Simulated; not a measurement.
# Simulated STM of Au(100)-(2x1) missing row, part 3 of 3

What would an STM show on Au(100)-(2x1) missing row at several biases?

Plane-wave DFT, PBE, built-in PAW (the session's first sound run).

So far, work function, upper face (eV): step 2 (relaxation) 4.91; step 3 (images and spectra) 4.88.

**4. A changed input**

Level of this step: plane-wave DFT, PBE, built-in PAW; Tersoff-Hamann images.

A run with a changed input: it repeats the earlier run that gave the images with kpoints.mp_grid.grid from [10, 20, 1] to [3, 5, 1]; its output block differs too.

Contents of input.yaml:

```yaml
crystal:
  lattice:
    - [5.7699913345, 0.0, 0.0]
    - [0.0, 2.8849956672, 0.0]
    - [0.0, 0.0, 23.12]
  atoms:
    - { symbol: Au, position: [0.25, 0.5, 0.3676470588] }
    - { symbol: Au, position: [0.75, 0.5, 0.3676470588] }
    - { symbol: Au, position: [0.0, 0.0, 0.4558823529] }
    - { symbol: Au, position: [0.5, 0.0, 0.4558823529] }
    - { symbol: Au, position: [0.2586597792, 0.5, 0.5491206992] }
    - { symbol: Au, position: [0.7413402208, 0.5, 0.5491206992] }
    - { symbol: Au, position: [0.0, 0.0, 0.6325292111] }
kpoints:
  mp_grid: { grid: [3, 5, 1] }
hamiltonian:
  xc: pbe
scf:
  occupations: { method: fermi_dirac, width: 0.05 }
  convergence: { dr2_threshold: 1.0e-09 }
  n_extra_bands: 17
efield:
  axis: 3
  dipole_correction: true
  ramp_position: 0.97
  ramp_width: 0.06
output:
  band_densities: [{ e_range: [-0.4, 0] }, { e_range: [0, 0.4] }]
  write_potential: true
  write_density: true
  volumetric_format: npy
```

The run is started by

```
dft run input.yaml --threads 4 --pin off --max-ram 6144MiB --backend cpu --events-out ev --progress --plain --runs-dir out
```

Numbers of over 12 decimals in the logs are rounded to 6 here.

Log:

```text
[...]
Crystal: 7 atoms, lattice volume = 384.865 Å³
Basis set: ecut = 420 eV, 7539 PW (Γ)
Bands: 84, of which v1, the nominal top of the filled ones, is band 67 counted from 1 (66 counted from 0)
Symmetry: 4 space group operations
[...]
k-points: 6 of 15
[...]
SCF iter   1: F=—  HF=-92043.399059 eV  |F-HF|=—  |Δ(HF+E_count)|=         —  Δρ=3.59e-3  dr2=1.68e-1  ethr=1.77e-3  p=0.010 e·Å  D=4.88e-3 V/Å  ΔV_dip=-0.11 eV  dr2_dipole=2.78e-3  V_vac-E_F(+/−)=4.80/4.91 eV  ⟨swp⟩=7.5  Hψ=2134  notcnv=0  defer=29
[...]
SCF iter  12: F=-92043.392636 eV  HF=-92043.392636 eV  |F-HF|=2.62e-10  |Δ(HF+E_count)|=   1.63e-9  Δρ=1.77e-7  dr2=2.97e-10  ethr=1.00e-12  p=0.016 e·Å  D=7.75e-3 V/Å  ΔV_dip=-0.18 eV  dr2_dipole=5.73e-12  V_vac-E_F(+/−)=4.98/5.16 eV  ⟨swp⟩=15.3  Hψ=2496  notcnv=0
SCF 1 converged in 12 iterations: F = -92043.392636 eV  dr2 = 2.97e-10
[...]
SCF converged after 12 iterations
Free energy (F): -92043.392636 eV
[...]
Internal energy: -92043.358653 eV  (E = F + TS)
E sigma→0 (E₀):  -92043.375645 eV
Entropy (-TS):   -0.033983 eV (-4.855 meV/atom)
Fermi energy:    2.776759 eV
Dipole field:    D = 0.007750 V/Å  (p = 0.016483 e·Å, saw-weighted, corrected)
Work function:   Φ+ = 4.9789 eV   Φ− = 5.1581 eV
[...]
--- Band table (eV; the first three rows and the last of 6) ---
  k-point 0: bands = [... 63 lower, 1.1649, 1.2814, 1.3422, 2.7081, 2.9023, 3.0993, 3.3401, 4.4179, ... 13 higher]
  k-point 1: bands = [... 63 lower, 1.1178, 1.2991, 1.8053, 3.5622, 3.6726, 4.1346, 5.1256, 5.1749, ... 13 higher]
  k-point 2: bands = [... 63 lower, 1.5294, 1.6930, 3.6854, 5.0235, 5.0353, 5.1396, 6.1142, 6.5639, ... 13 higher]
  k-point 5: bands = [... 63 lower, 1.7219, 2.3017, 2.6960, 4.0183, 4.8709, 5.6556, 6.3054, 6.8031, ... 13 higher]
--- Band densities, each state counted as filled ---
  window                                       electrons  max residual (eV)  cut levels
  e_range: [-0.4, 0]                            0.666667             1.8e-6           0
  e_range: [0, 0.4]                             0.800000             4.4e-6           0
```

Wall time 5.3 s (4 threads of Intel Xeon at 2.80GHz (Skylake/Cascade Lake), shared host); peak memory 0.97 GiB; 19 s of CPU time.

```csv
quantity,this run,earlier run,difference
"work function, upper face (eV)",4.979,4.885,0.094
"work function, lower face (eV)",5.158,5.027,0.13
dipole along the normal (e·Å),0.01648,0.01315,0.0033
decay constant at -0.4 V (Å⁻¹),1.172,1.280,-0.11
"corrugation at -0.4 V, setpoint from 3 Å (Å)",0.9552,1.373,-0.42
decay constant at +0.4 V (Å⁻¹),1.226,1.136,0.090
"corrugation at +0.4 V, setpoint from 3 Å (Å)",1.093,1.123,-0.030
```

What moves beyond 0.01 in its unit (for the dipole 0.5 % and 5e-5 e·Å, for corrugations under 0.1 Å a tenth of their size): dipole along the normal (+0.00333 e·Å), corrugation at -0.4 V, setpoint from 3 Å (-0.418 Å), work function, lower face (+0.131 eV), decay constant at -0.4 V (-0.108 Å⁻¹) and work function, upper face (+0.0944 eV), among others.

The change shows in the results, which are not taken further.

**5. Varying the input**

Another changed input: it repeats the earlier run that gave the images with efield.amplitude to 0.1 and efield.dipole_correction from true to false; its output block differs too.

Changes to input.yaml since step 4:

```diff
@@ -14,3 +14,3 @@
 kpoints:
-  mp_grid: { grid: [3, 5, 1] }
+  mp_grid: { grid: [10, 20, 1] }
 hamiltonian:
@@ -23,5 +23,6 @@
   axis: 3
-  dipole_correction: true
+  dipole_correction: false
   ramp_position: 0.97
   ramp_width: 0.06
+  amplitude: 0.1
 output:
```

Log:

```text
[...]
Crystal: 7 atoms, lattice volume = 384.865 Å³
Basis set: ecut = 420 eV, 7539 PW (Γ)
Bands: 84, of which v1, the nominal top of the filled ones, is band 67 counted from 1 (66 counted from 0)
Symmetry: 4 space group operations
[...]
k-points: 66 of 200
[...]
SCF iter   1: F=—  HF=-92043.490886 eV  |F-HF|=—  |Δ(HF+E_count)|=         —  Δρ=4.09e-3  dr2=1.66e0  ethr=1.77e-3  p=0.010 e·Å  V_vac-E_F(+/−)=5.77/3.66 eV  ⟨swp⟩=7.4  Hψ=23662  notcnv=0  defer=350
[...]
SCF iter  10: F=-92043.398378 eV  HF=-92043.398378 eV  |F-HF|=1.57e-9  |Δ(HF+E_count)|=   2.42e-9  Δρ=3.83e-7  dr2=4.14e-10  ethr=1.00e-12  p=0.148 e·Å  V_vac-E_F(+/−)=5.93/3.95 eV  ⟨swp⟩=16.0  Hψ=26346  notcnv=0
SCF 1 converged in 10 iterations: F = -92043.398378 eV  dr2 = 4.14e-10
[...]
SCF converged after 10 iterations
Free energy (F): -92043.398378 eV
[...]
Internal energy: -92043.381037 eV  (E = F + TS)
E sigma→0 (E₀):  -92043.389708 eV
Entropy (-TS):   -0.017341 eV (-2.477 meV/atom)
Fermi energy:    2.883108 eV
Dipole field:    D = 0.069737 V/Å  (p = 0.148323 e·Å, saw-weighted)
Work function:   not extracted (applied field tilts the vacuum); planar V_es + V_field profile in the machine report
[...]
--- Band table (eV; the first three rows and the last of 66) ---
  k-point 0: bands = [... 63 lower, 1.1404, 1.1959, 1.2618, 2.6540, 2.8817, 3.0826, 3.3132, 4.3794, ... 13 higher]
  k-point 1: bands = [... 63 lower, 1.1214, 1.1940, 1.2276, 2.7607, 2.9575, 3.1573, 3.4596, 4.4473, ... 13 higher]
  k-point 2: bands = [... 63 lower, 1.0506, 1.2303, 1.2490, 2.9948, 3.1449, 3.3657, 3.8638, 4.6289, ... 13 higher]
  k-point 65: bands = [... 63 lower, 3.7882, 3.8879, 3.8909, 3.9097, 4.7911, 5.2416, 5.5586, 5.5788, ... 13 higher]
--- Band densities, each state counted as filled ---
  window                                       electrons  max residual (eV)  cut levels
  e_range: [-0.4, 0]                            0.790000             3.1e-6           0
  e_range: [0, 0.4]                             0.960000             1.5e-5           0
```

It took 47 s on 4 threads; peak memory 2.4 GiB; 3.1 min of CPU time.

```csv
quantity,this run,earlier run,difference
dipole along the normal (e·Å),0.1483,0.01315,0.14
decay constant at -0.4 V (Å⁻¹),1.338,1.280,0.058
"corrugation at -0.4 V, setpoint from 3 Å (Å)",1.380,1.373,0.0074
decay constant at +0.4 V (Å⁻¹),1.207,1.136,0.071
"corrugation at +0.4 V, setpoint from 3 Å (Å)",1.090,1.123,-0.033
```

The applied field differs between the two, so the dipoles differ in any case.

With the dipole correction off, the periodic images add a field of their own to the typed one.

Besides the dipole, what moves beyond 0.01 in its unit (for the dipole 0.5 % and 5e-5 e·Å, for corrugations under 0.1 Å a tenth of their size): decay constant at +0.4 V (+0.0713 Å⁻¹), decay constant at -0.4 V (+0.0581 Å⁻¹) and corrugation at +0.4 V, setpoint from 3 Å (-0.0327 Å).

These numbers are not those of the isolated slab.

**6. What came out**

```json
{"work function": "4.88 eV", "filled states, sample bias -0.05 V, setpoint the mean density at 3 Å": "corrugation 1.5 Å, highest over Au", "filled states, sample bias -0.05 V, setpoint the mean density at 5 Å": "corrugation 0.81 Å, highest over Au", "filled states, sample bias -0.4 V, setpoint the mean density at 3 Å": "corrugation 1.4 Å, highest over Au", "filled states, sample bias -0.4 V, setpoint the mean density at 5 Å": "corrugation 0.65 Å, highest over Au", "filled states, sample bias -1.2 V, setpoint the mean density at 3 Å": "corrugation 1.3 Å, highest over Au", "filled states, sample bias -1.2 V, setpoint the mean density at 5 Å": "corrugation 0.63 Å, highest over Au", "empty states, sample bias +0.05 V, setpoint the mean density at 3 Å": "corrugation 0.61 Å, highest 1.6 Å off the nearest upper atom (Au)", "empty states, sample bias +0.05 V, setpoint the mean density at 5 Å": "corrugation 0.54 Å, highest 2.0 Å off the nearest upper atom (Au)", "empty states, sample bias +0.4 V, setpoint the mean density at 3 Å": "corrugation 1.1 Å, highest over Au", "empty states, sample bias +0.4 V, setpoint the mean density at 5 Å": "corrugation 0.47 Å, highest over Au", "empty states, sample bias +1.2 V, setpoint the mean density at 3 Å": "corrugation 1.3 Å, highest over Au", "empty states, sample bias +1.2 V, setpoint the mean density at 5 Å": "corrugation 0.51 Å, highest over Au"}
```

What this shows: The bright spots lie over Au in the filled states and over a site between the upper atoms or, by bias and height, over Au in the empty states, with corrugations from 0.47 to 1.5 Å. Between 3 and 5 Å the density falls as exp(−2κz) with κ from 1.09 to 1.30 Å⁻¹, so the current drops by a factor of 8.9 to 13 per ångström. Windows of 0.1 eV or less hold few states of the mesh, so their images are sensitive to sampling. The Tersoff-Hamann model takes an s-wave tip and leaves out forces between tip and sample. The in-plane cell was held at the value typed in, not relaxed. Spin-orbit coupling is left out, which matters for the bands of elements this heavy.

[Logs are printed without paths, hosts, clocks, repeated set-up lines and the standing remarks that a program may print on its own settings, such as how far it seeks lower states.]

[Hosts, paths, dates, database ids (printed as entryN), source tags and the programs' standing remarks are cut or masked in the printed files.]
